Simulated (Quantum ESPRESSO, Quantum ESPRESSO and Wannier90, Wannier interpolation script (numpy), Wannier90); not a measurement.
**1T NiSe2 monolayer: spin Hall conductivity from Wannier functions**

Wanted: a Wannier model of 1T NiSe2 monolayer with spin–orbit coupling and its spin Hall conductivity.

Program: Quantum ESPRESSO and Wannier90. Level of theory: PBE, plane waves, spinors with spin–orbit coupling; Wannier interpolation. Results are calculated unless marked as measured.

Report form: the programs' logs are mostly left out.

**1. The structure**

The cell holds 3 atoms: 1 Ni and 2 Se. Its edges and angles: a = 3.348 Å, b = 3.348 Å, c = 15.820 Å, α = 90.0°, β = 90.0°, γ = 120.0°. own sheet built from covalent radii, 13 A of vacuum; start for a relaxation. Vacuum lies along c.

 

**2. Coarse relaxation**

The built sheet is only a guess, so atoms and in-plane cell are relaxed first, cheaply: no spin–orbit coupling and a coarse mesh. The height of the cell is held.

The input, relax.in:

```
&control
  calculation = 'vc-relax', prefix = 'w', outdir = './tmp', pseudo_dir = './pseudo', forc_conv_thr = 2e-03, etot_conv_thr = 1e-5, nstep = 45
/
&system
  ibrav = 0, nat = 3, ntyp = 2
  ecutwfc = 88
  occupations = 'smearing', smearing = 'fd', degauss = 0.003675
/
&electrons
  conv_thr = 1e-09, mixing_beta = 0.4, electron_maxstep = 100
/
&ions
/
&cell
  cell_dofree = '2Dxy', press_conv_thr = 2.0
/
CELL_PARAMETERS angstrom
 3.3476800000 0.0000000000 0.0000000000
 -1.6738400000 2.8991760000 0.0000000000
 0.0000000000 0.0000000000 15.8200000000
ATOMIC_SPECIES
 Ni 1.0 Ni.upf
 Se 1.0 Se.upf
ATOMIC_POSITIONS crystal
 Ni 0.0000000000 0.0000000000 0.5000000000
 Se 0.3333333300 0.6666666700 0.5889949700
 Se 0.6666666700 0.3333333300 0.4110050300
K_POINTS automatic
 6 6 1 0 0 0
```

Started as:

```bash
OMP_NUM_THREADS=1 mpirun -n 4 pw.x -nk 4 -in relax.in > relax.out
```

It took 3 min on 4 MPI ranks of Arm Neoverse V2, shared host; 12 min of CPU time.

Over 14 geometries the lattice constant goes from 3.348 to 3.494 Å and the thickness between the outer atoms from 2.82 to 2.52 Å; the total force ends at 0.003 eV/Å.

**3. Relaxation**

A finer mesh and a tighter force limit finish the relaxation; a new start also renews the basis for the changed cell.

The input, relax.in:

```
&control
  calculation = 'vc-relax', prefix = 'w', outdir = './tmp', pseudo_dir = './pseudo', forc_conv_thr = 4e-04, etot_conv_thr = 1e-5, nstep = 45
/
&system
  ibrav = 0, nat = 3, ntyp = 2
  ecutwfc = 88
  occupations = 'smearing', smearing = 'fd', degauss = 0.003675
/
&electrons
  conv_thr = 1e-09, mixing_beta = 0.4, electron_maxstep = 100
/
&ions
/
&cell
  cell_dofree = '2Dxy', press_conv_thr = 0.5
/
CELL_PARAMETERS angstrom
 3.4935932689 0.0000000000 0.0000000000
 -1.7467966345 3.0255405214 0.0000000000
 0.0000000000 0.0000000000 15.8200000000
ATOMIC_SPECIES
 Ni 1.0 Ni.upf
 Se 1.0 Se.upf
ATOMIC_POSITIONS crystal
 Ni 0.0000000000 0.0000000000 0.5000000000
 Se 0.3333333333 0.6666666667 0.5796709608
 Se 0.6666666667 0.3333333333 0.4203290392
K_POINTS automatic
 7 7 1 0 0 0
```

The job ended after 2 min (4 MPI ranks).

Over 9 geometries the lattice constant goes from 3.494 to 3.527 Å and the thickness between the outer atoms from 2.52 to 2.49 Å; the total force ends at 0.0041 eV/Å.

**4. Self-consistent run**

Without spin–orbit coupling the spin Hall conductivity of a non-magnetic crystal vanishes, so the run uses two-component states. It also sets the energy scale for the windows of the Wannier step.

The input, scf.in:

```
&control
  calculation = 'scf', prefix = 'w', outdir = './tmp', pseudo_dir = './pseudo'
/
&system
  ibrav = 0, nat = 3, ntyp = 2
  ecutwfc = 83
  occupations = 'smearing', smearing = 'fd', degauss = 0.003675
  nbnd = 59
  noncolin = .true., lspinorb = .true.
/
&electrons
  conv_thr = 1e-09, mixing_beta = 0.4, mixing_mode = 'plain', electron_maxstep = 100
/
CELL_PARAMETERS angstrom
 3.52680105 0.00000000 0.00000000
 -1.76340053 3.05429931 0.00000000
 0.00000000 0.00000000 15.82000000
ATOMIC_SPECIES
 Ni 1.0 Ni.upf
 Se 1.0 Se.upf
ATOMIC_POSITIONS crystal
 Ni 0.00000000 -0.00000000 0.50000000
 Se 0.33333333 0.66666667 0.57867505
 Se 0.66666667 0.33333333 0.42132495
K_POINTS automatic
 7 7 1 0 0 0
```

Started as:

```bash
OMP_NUM_THREADS=1 mpirun -n 4 pw.x -nk 4 -in scf.in > scf.out
```

It took 67 s on 4 MPI ranks; 4.4 min of CPU time.

Numbers from this step:

```
Fermi energy : 0.6568 eV
```

The run, held to time reversal, converged; its Fermi energy lies at 0.66 eV on this program's zero.

**5. States along a path**

A path that lies mostly off the mesh serves as the test of the interpolation.

The input, bands.in:

```
&control
  calculation = 'bands', prefix = 'w', outdir = './tmp', pseudo_dir = './pseudo', verbosity = 'low'
/
&system
  ibrav = 0, nat = 3, ntyp = 2
  ecutwfc = 83
  occupations = 'smearing', smearing = 'fd', degauss = 0.003675
  nbnd = 59
  noncolin = .true., lspinorb = .true.
/
&electrons
  conv_thr = 1e-09, mixing_beta = 0.4, mixing_mode = 'plain', electron_maxstep = 100, diago_full_acc = .true.
/
CELL_PARAMETERS angstrom
 3.52680105 0.00000000 0.00000000
 -1.76340053 3.05429931 0.00000000
 0.00000000 0.00000000 15.82000000
ATOMIC_SPECIES
 Ni 1.0 Ni.upf
 Se 1.0 Se.upf
ATOMIC_POSITIONS crystal
 Ni 0.00000000 -0.00000000 0.50000000
 Se 0.33333333 0.66666667 0.57867505
 Se 0.66666667 0.33333333 0.42132495
K_POINTS crystal_b
4
 0.00000000 0.00000000 0.00000000 10
 0.50000000 0.00000000 0.00000000 10
 0.33333333 0.33333333 0.00000000 10
 0.00000000 0.00000000 0.00000000 10
```

Started as:

```bash
OMP_NUM_THREADS=1 mpirun -n 4 pw.x -nk 4 -in bands.in > bands.out
```

Run time: 3 min. Hardware: 4 MPI ranks.

**6. States on the Wannier mesh**

This interface needs every point of a uniform mesh, without symmetry, and many empty states for the outer window.

The input, nscf.in:

```
&control
  calculation = 'nscf', prefix = 'w', outdir = './tmp', pseudo_dir = './pseudo', verbosity = 'low'
/
&system
  ibrav = 0, nat = 3, ntyp = 2
  ecutwfc = 83
  occupations = 'smearing', smearing = 'fd', degauss = 0.003675
  nbnd = 122
  noncolin = .true., lspinorb = .true.
  nosym = .true., noinv = .true.
/
&electrons
  conv_thr = 1e-09, mixing_beta = 0.4, mixing_mode = 'plain', electron_maxstep = 100, diago_full_acc = .true.
/
CELL_PARAMETERS angstrom
 3.52680105 0.00000000 0.00000000
 -1.76340053 3.05429931 0.00000000
 0.00000000 0.00000000 15.82000000
ATOMIC_SPECIES
 Ni 1.0 Ni.upf
 Se 1.0 Se.upf
ATOMIC_POSITIONS crystal
 Ni 0.00000000 -0.00000000 0.50000000
 Se 0.33333333 0.66666667 0.57867505
 Se 0.66666667 0.33333333 0.42132495
K_POINTS crystal
25
 0.0000000000 0.0000000000 0.0000000000 0.04000000
 0.0000000000 0.2000000000 0.0000000000 0.04000000
 0.0000000000 0.4000000000 0.0000000000 0.04000000
 ... (the rest of the uniform mesh)
```

Started as:

```bash
OMP_NUM_THREADS=1 mpirun -n 4 pw.x -nk 4 -in nscf.in > nscf.out
```

Wall time 8.8 min (4 MPI ranks); 35 min of CPU time.

**7. Overlaps, projections and spin matrices**

Overlaps between neighbouring points give spreads and the position operator; the spin matrices serve the spin current.

The input, pw2wan.in:

```
&inputpp
  outdir = './tmp', prefix = 'w', seedname = 'w'
  write_mmn = .true., write_amn = .true., write_spn = .true., spn_formatted = .true.
/
```

Started as:

```bash
OMP_NUM_THREADS=1 mpirun -n 4 pw2wannier90.x -in pw2wan.in > pw2wannier90.out
```

The job ended after 53 s (4 MPI ranks; 3.5 min of CPU time).

**8. Wannier90**

The subspace is chosen for smoothness across the zone with the frozen states kept; with no localisation steps the functions are the projections of the trial orbitals on that subspace.

The input, w.win:

```
num_wann = 28
num_bands = 94
exclude_bands = 1-28
dis_win_max = 20.93
dis_froz_max = 3.78
dis_num_iter = 100
dis_conv_tol = 1e-7
dis_mix_ratio = 0.8
num_iter = 0
conv_tol = 1e-6
conv_window = 4
num_print_cycles = 50
guiding_centres = true
spinors = true
spn_formatted = true
write_u_matrices = true
begin projections
f=0.000000,-0.000000,0.500000:s;d
f=0.333333,0.666667,0.578675:s;p
f=0.666667,0.333333,0.421325:s;p
end projections
begin unit_cell_cart
ang
 3.52680105 0.00000000 0.00000000
 -1.76340053 3.05429931 0.00000000
 0.00000000 0.00000000 15.82000000
end unit_cell_cart
begin atoms_frac
Ni 0.00000000 -0.00000000 0.50000000
Se 0.33333333 0.66666667 0.57867505
Se 0.66666667 0.33333333 0.42132495
end atoms_frac
mp_grid = 5 5 1
begin kpoints
 0.0000000000 0.0000000000 0.0000000000
 0.0000000000 0.2000000000 0.0000000000
 0.0000000000 0.4000000000 0.0000000000
 ... (the rest of the uniform mesh)
end kpoints
```

Started as:

```bash
OMP_NUM_THREADS=1 mpirun -n 4 wannier90.x w > wannier90.out
```

Numbers from this step:

```
gauge-invariant spread : 26.48 Å²
diagonal spread        : 0.03933 Å²
off-diagonal spread    : 10.33 Å²
total spread           : 36.85 Å²
```

**9. Check of the interpolation**

Before any sum the model is held against the path.

The input, w.win:

```
(the same file with)
geninterp = true
```

Started as:

```bash
OMP_NUM_THREADS=1 postw90.x w > geninterp.out
```

Wannier model against the run's bands. Electronic bands along the path, in eV, zero at the Fermi level; # counts the bands kept:

```
  point    #15    #16    #17    #18   #19   #20   #21   #22
      Γ  -0.35  -0.35  -0.06  -0.06  1.24  1.24  1.42  1.42
halfway  -1.19  -1.19  -0.91  -0.91  0.00  0.00  1.18  1.18
      M  -2.19  -2.19  -2.16  -2.16  0.66  0.66  1.15  1.15
halfway  -1.97  -1.97  -1.79  -1.79  0.37  0.37  0.64  0.64
      K  -1.86  -1.86  -1.80  -1.80  0.26  0.26  0.33  0.33
halfway  -1.65  -1.65  -0.77  -0.77  0.30  0.30  0.57  0.57
      Γ  -0.35  -0.35  -0.06  -0.06  1.24  1.24  1.42  1.42
```

The same for DFT:

```
point    #15    #16    #17    #18   #19   #20   #21   #22
    Γ  -0.35  -0.35  -0.06  -0.06  1.24  1.24  1.42  1.42
    M  -2.19  -2.19  -2.16  -2.16  0.67  0.67  1.15  1.15
    K  -1.86  -1.86  -1.79  -1.79  0.24  0.24  0.30  0.30
    Γ  -0.35  -0.35  -0.06  -0.06  1.24  1.24  1.42  1.42
```

Numbers from this step:

```yaml
miss_along_the_path_near_the_fermi_energy_r_m_s: 0.016 eV
miss_along_the_path_near_the_fermi_energy_largest: 0.0588 eV
```

**10. Sums over the zone**

The spin Berry curvature peaks sharply where spin–orbit coupling splits states near the Fermi energy, so the sum is repeated on finer meshes, and a temperature smooths the occupation step.

A script takes Wannier90's subspace and gauge as they are, with no iterations of its own, and reads the exact spin matrices. Pairs of states closer than 0.02 eV are damped in the spin and orbital sums (the key broadening serves the optics alone). Meshes are rounded to multiples of the Wannier mesh, and the results are averaged over the point group, which imposes its zeros and equalities. The cell holds 15.8 Å along the normal, vacuum included. Logs give S/cm of that cell; tables and results give the sheet's conductance, and components with a current or field along the normal have no meaning.

The input, berry.in:

```
seed = w
model = wannier90
reduce_mesh = true
fermi_energy = 0.72504
temperature = 100
threads = 4
meshes = 55 55 1  115 115 1  170 170 1
outer_window = -14.56 20.93
frozen_window = -14.56 3.78
broadening = 0.05
filled_bands = 22
```

Started as:

```bash
python berry.py berry.in
```

Run time: 4.3 s. Hardware: 4 threads; peak memory 0.19 GiB.

The coarse mesh showed a gap, so the Fermi energy was left as typed; on the dense mesh the bands cross it and the electron count is off, so these sums are not taken as properties.

Read from the output:

| Property | Result |
| --- | --- |
| least singular value of the projections | 0.4294 |
| miss along the path near the Fermi energy, r.m.s. | 0.016 eV |
| miss along the path near the Fermi energy, largest | 0.0588 eV |

**11. Spin Hall conductivity by postw90**

postw90 gives one component by its own formula, as a check of size and sign.

The input, w.win:

```
(the same file with)
berry = true
berry_task = shc
shc_method = qiao
berry_kmesh = 50 50 1
shc_alpha = 1
shc_beta = 2
shc_gamma = 3
kubo_adpt_smr = false
kubo_smr_fixed_en_width = 0.05
fermi_energy_min = -0.2750
fermi_energy_max = 1.7250
fermi_energy_step = 0.1
```

Started as:

```bash
OMP_NUM_THREADS=1 mpirun -n 4 postw90.x w > shc.out
```

T = 0 K, mesh [50, 50, 1]. Spin Hall conductivity, z:xy against shift of the Fermi energy, zero at the Fermi energy typed for the model:

| shift of the Fermi energy (eV) | spin Hall conductivity, z:xy ((hbar/e) e²/h) |
| --- | --- |
| -1.000 | 0.813 |
| -0.900 | 0.903 |
| -0.800 | 1.20 |
| -0.700 | 1.28 |
| -0.600 | 0.733 |
| -0.500 | 0.448 |
| -0.400 | 0.427 |
| -0.300 | 0.316 |
| -0.200 | 0.075 |
| -0.100 | -0.03 |
| 0.000 | 0.043 |
| 0.100 | 0.123 |
| 0.200 | 0.301 |
| 0.300 | 0.931 |
| 0.400 | 0.654 |
| 0.500 | 1.41 |
| 0.600 | 0.012 |
| 0.700 | -0.244 |
| 0.800 | 0.129 |
| 0.900 | 0.341 |
| 1.000 | 0.481 |

The scan is centred on the Fermi energy typed for the model. At zero temperature and on this coarse mesh it is a rough check.

**12. Results**

- Hall conductivities: none obtained

What this shows: No Hall value is taken from this chain: the electron count at the typed Fermi energy is off, as told above.

[Logs and program files are shortened in this print: banners, set-up blocks, solver, clock and traceback lines can be left out without a mark of their own.]

[Logs are printed without paths, hosts, clocks, repeated set-up lines and the standing remarks that a program may print on its own settings, such as how far it seeks lower states.]

[Hosts, paths, dates, database ids (printed as entryN), source tags and the programs' standing remarks are cut or masked in the printed files.]

[Where a cell is said to come from a database of computed structures, the database is the Materials Project.]

[Lattice constants of own cells that a recipe calls measured were typed without a cited source.]

[This study's Quantum ESPRESSO runs used version 7.5.]
